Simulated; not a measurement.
**Bands, cutoff and cost in G0W0 for GaSe (GaSe-type monolayer)**

Wanted: a G0W0 gap for GaSe (GaSe-type monolayer) that is converged in bands and cutoff, or an estimate of the limit.

Main program and level: unnamed code; G0W0 on PBE, plane waves, PAW.

Most raw output is cut from this account.

## (1) The structure

The cell holds 4 atoms: 2 Ga and 2 Se. Cell: a = 3.817 Å, b = 3.817 Å, c = 32.800 Å, α = 90.0°, β = 90.0°, γ = 120.0°. Vacuum lies along c.

The structure was relaxed with PBE. The runs that relaxed it are not among those shown. The default PAW set here is soft_1. Its files were made with PBE. The Coulomb interaction is cut off across the vacuum.

## (2) 178 empty bands, screening to 33 eV

G0W0 replaces the xc potential by the self-energy, built once from these orbitals. Only a window of levels is corrected, while the sums run over the empty bands that the input names.

input.yaml reads:

```yaml
crystal:
  lattice:
    - [3.8169664597, 0.0, 0.0]
    - [-1.9084832298, 3.3055899195, 0.0]
    - [0.0, 0.0, 32.8]
  atoms:
    - { symbol: Ga, position: [0.3333333333, 0.6666666667, 0.537629852] }
    - { symbol: Ga, position: [0.3333333333, 0.6666666667, 0.462370148] }
    - { symbol: Se, position: [0.6666666667, 0.3333333333, 0.5733287858] }
    - { symbol: Se, position: [0.6666666667, 0.3333333333, 0.4266712142] }
  periodic: [true, true, false]
kpoints:
  mp_grid: { grid: [6, 6, 1] }
hamiltonian:
  xc: pbe
  pseudopotentials: { kind: paw, paw: { folder: "./paw" } }
scf:
  occupations: { method: fixed }
gw:
  n_empty_bands: 178
  ecut_chi: 33.0
  qp_bands: [v2, c2]
  qp_kpoints: band_edges
  screening: { model: contour_deformation }
```

Launch:

```
dft run input.yaml --threads 3 --pin off --max-ram 92160MiB --backend cuda --events-out ev --progress --plain --runs-dir out --devices 1 --max-vram 13GiB
```

Run time: 26 s. Hardware: 1 × NVIDIA H100 80GB HBM3 (shared by 6 runs) with 3 threads of AMD EPYC 7R13 (Zen 3), shared host; peak memory 1.4 GiB.

Numbers from this step:

```yaml
bands_summed: 207
plane_waves_in_the_screening_matrix: 169
q_points_in_the_mesh: 36
g0w0_gap_on_the_mesh: 3.168 eV
k_of_the_valence_top: 0, 0.1667, 0
k_of_the_conduction_bottom: 0, 0, 0
starting_gap_on_the_mesh: 1.812 eV
z_at_the_valence_top: 0.7588
z_at_the_conduction_bottom: 0.7820
least_direct_g0w0_gap_on_the_computed_points: 3.287 eV
```

The gap on the mesh goes from 1.81 eV to 3.17 eV, a correction of +1.36 eV. Between the two edge states, bare exchange in place of the xc potential would open the gap by 5.79 eV, and correlation takes back 4.43 eV.

## (3) 503 empty bands, screening to 66 eV

Another rung: the empty bands reach about as high as the screening cutoff, so the two stay in balance.

input.yaml: that of step 2 with these lines changed.

```diff
@@ -19,4 +19,4 @@
 gw:
-  n_empty_bands: 178
-  ecut_chi: 33.0
+  n_empty_bands: 503
+  ecut_chi: 66.0
   qp_bands: [v2, c2]
```

It took 38 s on 1 × NVIDIA H100 80GB HBM3 (shared by 6 runs) with 3 threads; peak memory 2.1 GiB; 37 s of CPU time.

Numbers from this step:

```
bands summed                                 : 532
plane waves in the screening matrix          : 541
q-points in the mesh                         : 36
G0W0 gap on the mesh                         : 3.215 eV
k of the valence top                         : 0, 0.1667, 0
k of the conduction bottom                   : 0, 0, 0
starting gap on the mesh                     : 1.812 eV
Z at the valence top                         : 0.7537
Z at the conduction bottom                   : 0.7772
least direct G0W0 gap on the computed points : 3.304 eV
```

Against the run with 6×6×1 mesh, 178 empty bands, screening to 33 eV, the gap moves by +0.05 eV.

## (4) 1084 empty bands, screening to 110 eV

input.yaml: that of step 3 with these lines changed.

```diff
@@ -18,5 +18,6 @@
   occupations: { method: fixed }
+  convergence: { dr2_threshold: 1.0e-10 }
 gw:
-  n_empty_bands: 503
-  ecut_chi: 66.0
+  n_empty_bands: 1084
+  ecut_chi: 110.0
   qp_bands: [v2, c2]
```

The job ended after 60 s (1 × NVIDIA H100 80GB HBM3 (shared by 6 runs) with 3 threads; peak memory 3.8 GiB; 57 s of CPU time).

This step gave:

```
bands summed                                 : 1113
plane waves in the screening matrix          : 1107
G0W0 gap on the mesh                         : 3.203 eV
k of the valence top                         : 0, 0.1667, 0
k of the conduction bottom                   : 0, 0, 0
starting gap on the mesh                     : 1.812 eV
least direct G0W0 gap on the computed points : 3.281 eV
```

Against the run with 6×6×1 mesh, 503 empty bands, screening to 66 eV, the gap moves by −0.011 eV.

## (5) 1991 empty bands, screening to 165 eV

input.yaml: that of step 4 with these lines changed.

```diff
@@ -18,6 +18,5 @@
   occupations: { method: fixed }
-  convergence: { dr2_threshold: 1.0e-10 }
 gw:
-  n_empty_bands: 1084
-  ecut_chi: 110.0
+  n_empty_bands: 1991
+  ecut_chi: 165.0
   qp_bands: [v2, c2]
```

It took 3 min on 1 × NVIDIA H100 80GB HBM3 (shared by 6 runs) with 3 threads; peak memory 7.8 GiB.

Numbers from this step:

```yaml
bands_summed: 2020
plane_waves_in_the_screening_matrix: 1905
g0w0_gap_on_the_mesh: 3.181 eV
k_of_the_valence_top: 0, 0.1667, 0
k_of_the_conduction_bottom: 0, 0, 0
starting_gap_on_the_mesh: 1.812 eV
least_direct_g0w0_gap_on_the_computed_points: 3.254 eV
```

Against the run with 6×6×1 mesh, 1084 empty bands, screening to 110 eV, the gap moves by −0.02 eV.

## (6) Changing the k mesh: 3×3×1 mesh, 503 empty bands, screening to 66 eV

Only the mesh changes. It samples the long-range screening, which converges on its own terms. Bands and cutoff differ from the step before, so it is read against an earlier run that matches them.

input.yaml: that of step 5 with these lines changed.

```diff
@@ -12,3 +12,3 @@
 kpoints:
-  mp_grid: { grid: [6, 6, 1] }
+  mp_grid: { grid: [3, 3, 1] }
 hamiltonian:
@@ -19,4 +19,4 @@
 gw:
-  n_empty_bands: 1991
-  ecut_chi: 165.0
+  n_empty_bands: 503
+  ecut_chi: 66.0
   qp_bands: [v2, c2]
```

Wall time 22 s (1 × NVIDIA H100 80GB HBM3 (shared by 6 runs) with 3 threads); peak memory 1.6 GiB.

This step gave:

```
bands summed                                 : 532
plane waves in the screening matrix          : 541
G0W0 gap on the mesh                         : 2.699 eV
k of the valence top                         : 0, 0, 0
k of the conduction bottom                   : 0, 0, 0
starting gap on the mesh                     : 1.891 eV
least direct G0W0 gap on the computed points : 2.699 eV
```

Against the run with 6×6×1 mesh, 503 empty bands, screening to 66 eV, the gap moves by −0.52 eV, while the start moved by +0.08 eV. A band edge is found at another k point on this mesh.

## (7) Changing the k mesh: 9×9×1 mesh, 503 empty bands, screening to 66 eV

input.yaml: that of step 6 with these lines changed.

```diff
@@ -12,3 +12,3 @@
 kpoints:
-  mp_grid: { grid: [3, 3, 1] }
+  mp_grid: { grid: [9, 9, 1] }
 hamiltonian:
```

Wall time 72 s (1 × NVIDIA H100 80GB HBM3 (shared by 6 runs) with 3 threads); peak memory 2.7 GiB; 1.8 min of CPU time.

This step gave:

```yaml
bands_summed: 532
plane_waves_in_the_screening_matrix: 541
g0w0_gap_on_the_mesh: 3.268 eV
k_of_the_valence_top: 0, 0.1111, 0
k_of_the_conduction_bottom: 0, 0, 0
starting_gap_on_the_mesh: 1.800 eV
least_direct_g0w0_gap_on_the_computed_points: 3.370 eV
```

Against the run with 3×3×1 mesh, 503 empty bands, screening to 66 eV, the gap moves by +0.57 eV, while the start moved by −0.09 eV. A band edge is found at another k point on this mesh.

## (8) Convergence and cost

Times are wall times on 1 × NVIDIA H100 80GB HBM3 (shared by 6 runs) with 3 threads of AMD EPYC 7R13 (Zen 3), shared host. The host was busy with other work, so they are no guide to cost.

```csv
mesh,files,frequency,bands summed,cutoff (eV),start (eV),G0W0 (eV),time,host memory (GiB)
6×6×1,default PAW,contour deformation,207,33,1.812,3.168,26 s,1.4
6×6×1,default PAW,contour deformation,532,66,1.812,3.215,38 s,2.1
6×6×1,default PAW,contour deformation,1113,110,1.812,3.203,60 s,3.8
6×6×1,default PAW,contour deformation,2020,165,1.812,3.181,3 min,7.8
3×3×1,default PAW,contour deformation,532,66,1.891,2.699,22 s,1.6
9×9×1,default PAW,contour deformation,532,66,1.800,3.268,72 s,2.7
```

How the two edges are built up, in eV (the quasiparticle level is the starting level plus Σx plus Σc less Vxc):

```csv
run,edge,start,Σx,Σc,Vxc,Z,QP
207 bands,valence top,-5.81,-15.99,1.70,-13.93,0.76,-6.17
207 bands,conduction bottom,-4.00,-10.20,-2.73,-13.93,0.78,-3.00
532 bands,valence top,-5.81,-15.99,1.38,-13.93,0.75,-6.49
532 bands,conduction bottom,-4.00,-10.20,-3.01,-13.93,0.78,-3.28
1113 bands,valence top,-5.81,-15.99,1.18,-13.93,0.75,-6.69
1113 bands,conduction bottom,-4.00,-10.20,-3.21,-13.93,0.78,-3.49
2020 bands,valence top,-5.81,-15.99,1.08,-13.93,0.75,-6.80
2020 bands,conduction bottom,-4.00,-10.20,-3.34,-13.93,0.78,-3.61
```

## (9) Results

- 207 bands, 33 eV: 3.168 eV
- 532 bands, 66 eV: 3.215 eV
- 1113 bands, 110 eV: 3.203 eV
- 2020 bands, 165 eV: 3.181 eV
- estimated limit in bands and cutoff: 3.15 eV
- mesh and start: 6×6×1, PBE

A line in one over the bands through the two highest rungs gives 3.15 eV, −0.03 eV from the top rung; the pair below gives 3.19 eV, in fair agreement. The rungs stand 0.01 eV (207 bands), 0.06 eV (532 bands), 0.05 eV (1113 bands) and 0.03 eV (2020 bands) from it. From 207 to 2020 bands the gap moves by +0.01 eV while the time grows 7.0-fold. Σc changes by −0.62 eV at the valence top and −0.61 eV at the conduction bottom, so the levels themselves move more than the gap between them. On the 3×3×1 mesh in place of 6×6×1 the gap differs by −0.52 eV, of which +0.08 eV is already in the start. On the 9×9×1 mesh in place of 6×6×1 the gap differs by +0.05 eV, of which −0.01 eV is already in the start. The mesh in the plane is coarse for a sheet; gap and any exciton binding can still move on denser ones. The many-body steps are scalar-relativistic: spin-orbit coupling is not in them.

[Paths, hosts, dates, memory and timing lines, banners, echoed tables and standing remarks are left out of the program output.]

[Logs are printed without paths, hosts, clocks, repeated set-up lines and the standing remarks that a program may print on its own settings, such as how far it seeks lower states.]

[Runs of the session that timed out or met a known fault of the program may be left out.]

[Cells called generated may have been cut or substituted from an entry of the Crystallography Open Database or the Materials Project.]

[Hosts, paths, dates, database ids (printed as entryN), source tags and the programs' standing remarks are cut or masked in the printed files.]
